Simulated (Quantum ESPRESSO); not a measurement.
# Si (6H polytype, cell built by hand): band edges, effective masses and transport, part 2 of 7

How do electrons and holes move in Si (6H polytype, cell built by hand)? Find the band edges, their curvature and the transport coefficients against doping.

Quantum ESPRESSO 7.5; DFT PBEsol, scalar-relativistic, plane waves, GBRV ultrasoft pseudopotentials.

So far, gap on the ground-state mesh (eV): step 2 (a first look on a coarse mesh) 0.449.

This is not the structure that Si takes at ambient pressure and room temperature (diamond type); it is a model or a phase of other conditions.

## 3. Relaxing the structure

Gaps and masses hang on the geometry, which is therefore relaxed at this level first.

The input, relax.in:

```
 &control
    calculation='vc-relax',
    prefix='x',
    outdir='./tmp',
    pseudo_dir='./pseudo',
    tprnfor=.true.,
    tstress=.true.,
    forc_conv_thr=2.0d-05,
    etot_conv_thr=1.0d-07,
    nstep=40,
 /
 &system
    ibrav=0,
    nat=12,
    ntyp=1,
    ecutwfc=40.0,
    ecutrho=240.0,
    occupations='fixed',
    nbnd=26,
 /
 &electrons
    conv_thr=1.0d-11,
    mixing_beta=0.7,
    electron_maxstep=100,
 /
 &ions
 /
 &cell
    press_conv_thr=0.1,
 /
ATOMIC_SPECIES
 Si     28.0850  Si.upf
CELL_PARAMETERS angstrom
     3.840000000    0.000000000    0.000000000
    -1.920000000    3.325538000    0.000000000
     0.000000000    0.000000000   18.812081000
ATOMIC_POSITIONS crystal
 Si     0.000000000   0.000000000   0.687500000
 Si     0.333333000   0.666667000   0.854167000
 Si     0.666667000   0.333333000   0.020833000
 Si     0.000000000   0.000000000   0.187500000
 Si     0.666667000   0.333333000   0.354167000
 Si     0.333333000   0.666667000   0.520833000
 Si     0.000000000   0.000000000   0.812500000
 Si     0.333333000   0.666667000   0.979167000
 Si     0.666667000   0.333333000   0.145833000
 Si     0.000000000   0.000000000   0.312500000
 Si     0.666667000   0.333333000   0.479167000
 Si     0.333333000   0.666667000   0.645833000
K_POINTS automatic
 9 9 2 0 0 0
```

On the command line:

```
OMP_NUM_THREADS=1 mpirun -n 4 pw.x -nk 4 -in relax.in > relax.out
```

Log:

```text
[banner, memory and clock lines left out]
Program PWSCF v.7.5

     Message from routine setup:
     using ibrav=0 with symmetry is DISCOURAGED, use correct ibrav instead

     G-vector sticks info

     bravais-lattice index     =            0
     lattice parameter (alat)  =       7.2565  a.u.
     unit-cell volume          =    1621.1626 (a.u.)^3
     number of atoms/cell      =           12
     number of atomic types    =            1
     number of electrons       =        48.00
     number of Kohn-Sham states=           26
     kinetic-energy cutoff     =      40.0000  Ry
     charge density cutoff     =     240.0000  Ry
     scf convergence threshold =      1.0E-11
     mixing beta               =       0.7000
     number of iterations used =            8  plain     mixing
     energy convergence thresh.=      1.0E-07
     force convergence thresh. =      2.0E-05
     press convergence thresh. =      1.0E-01
     Exchange-correlation= SLA  PW   PSX  PSC
                           (   1   4  10   8   0   0   0)
     nstep                     =           40

     celldm(1)=   7.256548  celldm(2)=   0.000000  celldm(3)=   0.000000
     celldm(4)=   0.000000  celldm(5)=   0.000000  celldm(6)=   0.000000

     crystal axes: (cart. coord. in units of alat)
               a(1) = (   1.000000   0.000000   0.000000 )
               a(2) = (  -0.500000   0.866026   0.000000 )
               a(3) = (   0.000000   0.000000   4.898979 )

     reciprocal axes: (cart. coord. in units 2 pi/alat)
               b(1) = (  1.000000  0.577350 -0.000000 )
               b(2) = (  0.000000  1.154700  0.000000 )
               b(3) = (  0.000000 -0.000000  0.204124 )

     PseudoPot. # 1 for Si read from file:
     ./pseudo/Si.upf
     Pseudo is Ultrasoft + core correction, Zval =  4.0
     Using radial grid of  899 points,  6 beta functions with:
                l(1) =   0
                l(2) =   0
                l(3) =   1
                l(4) =   1
                l(5) =   2
                l(6) =   2
     Q(r) pseudized with  8 coefficients,  rinner =    0.900   0.900   0.900
                                                       0.900   0.900

     atomic species   valence    mass     pseudopotential
     Si                4.00    28.08500     Si( 1.00)

     24 Sym. Ops., with inversion, found (12 have fractional translation)

   Cartesian axes

     site n.     atom                  positions (alat units)
         1        Si     tau(   1) = (   0.0000000   0.0000000   3.3680484  )
         2        Si     tau(   2) = (  -0.0000005   0.5773506   4.1845466  )
         3        Si     tau(   3) = (   0.5000005   0.2886749   0.1020604  )
         4        Si     tau(   4) = (   0.0000000   0.0000000   0.9185586  )
         5        Si     tau(   5) = (   0.5000005   0.2886749   1.7350568  )
         6        Si     tau(   6) = (  -0.0000005   0.5773506   2.5515502  )
         7        Si     tau(   7) = (   0.0000000   0.0000000   3.9804208  )
         8        Si     tau(   8) = (  -0.0000005   0.5773506   4.7969190  )
         9        Si     tau(   9) = (   0.5000005   0.2886749   0.7144329  )
        10        Si     tau(  10) = (   0.0000000   0.0000000   1.5309311  )
        11        Si     tau(  11) = (   0.5000005   0.2886749   2.3474293  )
        12        Si     tau(  12) = (  -0.0000005   0.5773506   3.1639226  )

     number of k points=    24
                       cart. coord. in units 2pi/alat
        k(    1) = (   0.0000000   0.0000000   0.0000000), wk =   0.0123457
        k(    2) = (   0.0000000   0.0000000  -0.1020621), wk =   0.0123457
        k(    3) = (   0.0000000   0.1283000   0.0000000), wk =   0.0740741
        k(    4) = (   0.0000000   0.1283000  -0.1020621), wk =   0.0740741
        k(    5) = (   0.0000000   0.2566001   0.0000000), wk =   0.0740741
        k(    6) = (   0.0000000   0.2566001  -0.1020621), wk =   0.0740741
        k(    7) = (   0.0000000   0.3849001   0.0000000), wk =   0.0740741
        k(    8) = (   0.0000000   0.3849001  -0.1020621), wk =   0.0740741
        k(    9) = (   0.0000000   0.5132002   0.0000000), wk =   0.0740741
        k(   10) = (   0.0000000   0.5132002  -0.1020621), wk =   0.0740741
        k(   11) = (   0.1111111   0.1924501   0.0000000), wk =   0.0740741
        k(   12) = (   0.1111111   0.1924501  -0.1020621), wk =   0.0740741
        k(   13) = (   0.1111111   0.3207501   0.0000000), wk =   0.1481481
        k(   14) = (   0.1111111   0.3207501  -0.1020621), wk =   0.1481481
        k(   15) = (   0.1111111   0.4490501   0.0000000), wk =   0.1481481
        k(   16) = (   0.1111111   0.4490501  -0.1020621), wk =   0.1481481
[...]
Dense  grid:   101629 G-vectors     FFT dimensions: (  36,  36, 180)

     Smooth grid:    55505 G-vectors     FFT dimensions: (  30,  30, 144)

     Initial potential from superposition of free atoms

     starting charge      47.9922, renormalised to      48.0000
     Starting wfcs are   48 randomized atomic wfcs

     per-process dynamical memory:    88.4 Mb

     Self-consistent Calculation

     iteration #  1     ecut=    40.00 Ry     beta= 0.70
     Davidson diagonalization with overlap
     ethr =  1.00E-02,  avg # of iterations =  2.4

     Threshold (ethr) on eigenvalues was too large:
     Diagonalizing with lowered threshold

     Davidson diagonalization with overlap
     ethr =  6.30E-04,  avg # of iterations =  1.1

     total energy              =    -114.70039268 Ry
     estimated scf accuracy    <       0.32513223 Ry

     iteration #  2     ecut=    40.00 Ry     beta= 0.70
     Davidson diagonalization with overlap
     ethr =  6.77E-04,  avg # of iterations =  1.0

     total energy              =    -114.71534718 Ry
     estimated scf accuracy    <       0.01179102 Ry

     iteration #  3     ecut=    40.00 Ry     beta= 0.70
     Davidson diagonalization with overlap
     ethr =  2.46E-05,  avg # of iterations =  6.6

     total energy              =    -114.71787447 Ry
     estimated scf accuracy    <       0.00069944 Ry

     iteration #  4     ecut=    40.00 Ry     beta= 0.70
     Davidson diagonalization with overlap
     ethr =  1.46E-06,  avg # of iterations =  8.2

     total energy              =    -114.71796399 Ry
     estimated scf accuracy    <       0.00286657 Ry

     iteration #  5     ecut=    40.00 Ry     beta= 0.70
     Davidson diagonalization with overlap
     ethr =  1.46E-06,  avg # of iterations =  4.2

     total energy              =    -114.71842477 Ry
     estimated scf accuracy    <       0.00000198 Ry

     iteration #  6     ecut=    40.00 Ry     beta= 0.70
[...]
11        Si     tau(  11) = (   0.4993475   0.2882979   2.3531477  )
        12        Si     tau(  12) = (  -0.0000005   0.5765967   3.1692910  )

     number of k points=    24
                       cart. coord. in units 2pi/alat
[...]
k(   17) = (   0.1112564   0.5781052   0.0000000), wk =   0.0740741
        k(   18) = (   0.1112564   0.5781052  -0.1018208), wk =   0.0740741
        k(   19) = (   0.2225128   0.3854034   0.0000000), wk =   0.0740741
        k(   20) = (   0.2225128   0.3854034  -0.1018208), wk =   0.0740741
        k(   21) = (   0.2225128   0.5138712   0.0000000), wk =   0.1481481
        k(   22) = (   0.2225128   0.5138712  -0.1018208), wk =   0.1481481
        k(   23) = (   0.3337692   0.5781052   0.0000000), wk =   0.0246914
        k(   24) = (   0.3337692   0.5781052  -0.1018208), wk =   0.0246914

     Dense  grid:   101581 G-vectors     FFT dimensions: (  36,  36, 180)

     Smooth grid:    55505 G-vectors     FFT dimensions: (  30,  30, 144)

     Initial potential from superposition of free atoms

     starting charge      47.9922, renormalised to      48.0000
     Starting wfcs are   48 randomized atomic wfcs

     per-process dynamical memory:   104.4 Mb

     Self-consistent Calculation

[...]
c_bands:  1 eigenvalues not converged
     c_bands:  2 eigenvalues not converged
[...]
total energy              =    -114.71870605 Ry
[...]
iteration #  9     ecut=    40.00 Ry     beta= 0.70
     Davidson diagonalization with overlap
     ethr =  1.41E-10,  avg # of iterations =  2.9

     total energy              =    -114.71870607 Ry
     estimated scf accuracy    <          8.8E-11 Ry

     iteration # 10     ecut=    40.00 Ry     beta= 0.70
     Davidson diagonalization with overlap
     ethr =  1.83E-13,  avg # of iterations =  8.5

     total energy              =    -114.71870607 Ry
     estimated scf accuracy    <          7.1E-10 Ry

     iteration # 11     ecut=    40.00 Ry     beta= 0.70
     Davidson diagonalization with overlap
     ethr =  1.83E-13,  avg # of iterations =  3.3

     total energy              =    -114.71870607 Ry
     estimated scf accuracy    <          3.3E-11 Ry

     iteration # 12     ecut=    40.00 Ry     beta= 0.70
     Davidson diagonalization with overlap
     ethr =  1.00E-13,  avg # of iterations =  1.9

     total energy              =    -114.71870607 Ry
     estimated scf accuracy    <          4.6E-12 Ry

     iteration # 13     ecut=    40.00 Ry     beta= 0.70
     Davidson diagonalization with overlap
     ethr =  1.00E-13,  avg # of iterations =  1.2

     total energy              =    -114.71870607 Ry
     estimated scf accuracy    <          5.4E-13 Ry

     iteration # 14     ecut=    40.00 Ry     beta= 0.70
     Davidson diagonalization with overlap
     ethr =  1.00E-13,  avg # of iterations =  1.0

     total energy              =    -114.71870607 Ry
     estimated scf accuracy    <          5.7E-13 Ry

     iteration # 15     ecut=    40.00 Ry     beta= 0.70
     Davidson diagonalization with overlap
     ethr =  1.00E-13,  avg # of iterations =  1.0

     total energy              =    -114.71870607 Ry
     estimated scf accuracy    <          2.8E-13 Ry

     iteration # 16     ecut=    40.00 Ry     beta= 0.70
     Davidson diagonalization with overlap
     ethr =  1.00E-13,  avg # of iterations =  1.0

     End of self-consistent calculation

          k = 0.0000 0.0000 0.0000 (  6941 PWs)   bands (ev):

[...]
k =-0.0000-0.0000-0.1018 (  6984 PWs)   bands (ev):

[...]
k =-0.0000 0.1285 0.0000 (  6957 PWs)   bands (ev):

[...]
k =-0.0000 0.1285-0.1018 (  6930 PWs)   bands (ev):

[...]
k =-0.0000 0.2569 0.0000 (  6933 PWs)   bands (ev):

[...]
k =-0.0000 0.2569-0.1018 (  6932 PWs)   bands (ev):

[...]
k =-0.0000 0.3854 0.0000 (  6912 PWs)   bands (ev):

[...]
k =-0.0000 0.3854-0.1018 (  6912 PWs)   bands (ev):

[...]
k =-0.0000 0.5139 0.0000 (  6928 PWs)   bands (ev):

[...]
k =-0.0000 0.5139-0.1018 (  6934 PWs)   bands (ev):

[...]
k = 0.1113 0.1927 0.0000 (  6941 PWs)   bands (ev):

[...]
k = 0.1113 0.1927-0.1018 (  6952 PWs)   bands (ev):

[...]
k = 0.1113 0.3212 0.0000 (  6915 PWs)   bands (ev):

[...]
k = 0.1113 0.3212-0.1018 (  6922 PWs)   bands (ev):

[...]
k = 0.1113 0.4496 0.0000 (  6912 PWs)   bands (ev):

[...]
k = 0.1113 0.4496-0.1018 (  6930 PWs)   bands (ev):

[...]
k = 0.1113 0.5781 0.0000 (  6922 PWs)   bands (ev):

[...]
7.3311   7.6459

          k = 0.1113 0.5781-0.1018 (  6914 PWs)   bands (ev):

[...]
7.3875   7.3875

          k = 0.2225 0.3854 0.0000 (  6927 PWs)   bands (ev):

[...]
7.9329   8.0556

          k = 0.2225 0.3854-0.1018 (  6908 PWs)   bands (ev):

[...]
7.8427   7.8427

          k = 0.2225 0.5139 0.0000 (  6924 PWs)   bands (ev):

[...]
7.4330   7.8373

          k = 0.2225 0.5139-0.1018 (  6924 PWs)   bands (ev):

[...]
-0.6308  -0.6308   0.0504   0.0504   1.8695   1.8695   2.1598   2.1598
     2.6104   2.6104   3.0919   3.0919   3.8085   3.8085   4.2630   4.2630
     7.7061   7.7061

          k = 0.3338 0.5781 0.0000 (  6879 PWs)   bands (ev):

    -2.6350  -2.6349  -2.5279  -2.5170  -2.4868  -2.4868  -0.8647  -0.8647
    -0.7236  -0.6473  -0.4364  -0.4364   1.4659   1.4659   1.6720   2.0776
     2.3409   2.3409   3.1772   3.1772   3.3572   4.0203   4.0987   4.0987
     7.5709   7.5824

          k = 0.3338 0.5781-0.1018 (  6942 PWs)   bands (ev):

    -2.6348  -2.6348  -2.5225  -2.5225  -2.4870  -2.4870  -0.8619  -0.8619
    -0.6864  -0.6864  -0.4416  -0.4416   1.5037   1.5037   1.8489   1.8489
     2.2281   2.2281   3.3785   3.3785   3.7017   3.7017   3.9463   3.9463
     7.9768   7.9769

     highest occupied, lowest unoccupied level (ev):     6.2288    6.6937

!    total energy              =    -114.71870607 Ry
     estimated scf accuracy    <          4.1E-14 Ry

     The total energy is the sum of the following terms:
     one-electron contribution =      30.58299459 Ry
     hartree contribution      =       6.60319251 Ry
     xc contribution           =     -51.16274620 Ry
     ewald contribution        =    -100.74214696 Ry

     convergence has been achieved in  16 iterations

     Forces acting on atoms (cartesian axes, Ry/au):

[...]
atom    5 type  1   force =     0.00000000    0.00000000    0.00000411
     atom    6 type  1   force =    -0.00000000   -0.00000000   -0.00001284
     atom    7 type  1   force =    -0.00000000   -0.00000000    0.00001770
     atom    8 type  1   force =     0.00000000    0.00000000    0.00001284
     atom    9 type  1   force =     0.00000000    0.00000000   -0.00000411
     atom   10 type  1   force =     0.00000000   -0.00000000    0.00001770
     atom   11 type  1   force =    -0.00000000    0.00000000    0.00001284
     atom   12 type  1   force =     0.00000000    0.00000000   -0.00000411

     Total force =     0.000044     Total SCF correction =     0.000000

     Computing stress (Cartesian axis) and pressure

          total   stress  (Ry/bohr**3)                   (kbar)     P=       -0.00
   0.00000007  -0.00000000  -0.00000000            0.01       -0.00       -0.00
  -0.00000000   0.00000007  -0.00000000           -0.00        0.01       -0.00
  -0.00000000  -0.00000000  -0.00000015           -0.00       -0.00       -0.02

     XML data file, charge density, pseudopotentials, collected wavefunctions
```

Wall time 6.4 min (4 MPI ranks of Arm Neoverse V1, shared host); peak memory 0.23 GiB; 26 min of CPU time.

The steps of the relaxation:

```tsv
step	energy less that of the first step (eV)	largest force (eV/Å)	volume (Å³)
1	0.0000	0.1323	240.23
2	-0.0020	0.0623	240.21
3	-0.0033	0.0492	240.17
4	-0.0035	0.0299	240.16
5	-0.0037	0.0123	240.17
6	-0.0037	0.0074	240.17
7	-0.0037	0.0021	240.17
8	-0.0037	0.0010	240.17
9	-0.0037	0.0006	240.17
10	-0.0037	0.0005	240.17
11	-0.0037	0.0005	240.17
```

```tsv
conventional cell, symmetrised	before	after	change
a (Å)	3.840	3.835	-0.1 %
b (Å)	3.840	3.835	-0.1 %
c (Å)	18.812	18.857	+0.2 %
volume (Å³/atom)	20.02	20.01	-0.0 %
```

This step gave:

| Quantity | Value |
| --- | --- |
| free energy | -1560.8275 eV |
| energy per atom | -130.0690 eV |
| volume per atom | 20.01 Å³ |
| pressure | 0 GPa |
| gap on the ground-state mesh | 0.4649 eV |

The relaxation ends with a largest force of 4.6e-4 eV/Å.

[end of part 2 of 7]

[Launcher and loader lines and one remark on files are left out of these logs.]

[Logs are printed without paths, hosts, clocks, repeated set-up lines and the standing remarks that a program may print on its own settings, such as how far it seeks lower states.]

[Hosts, paths, dates, database ids (printed as entryN), source tags and the programs' standing remarks are cut or masked in the printed files.]
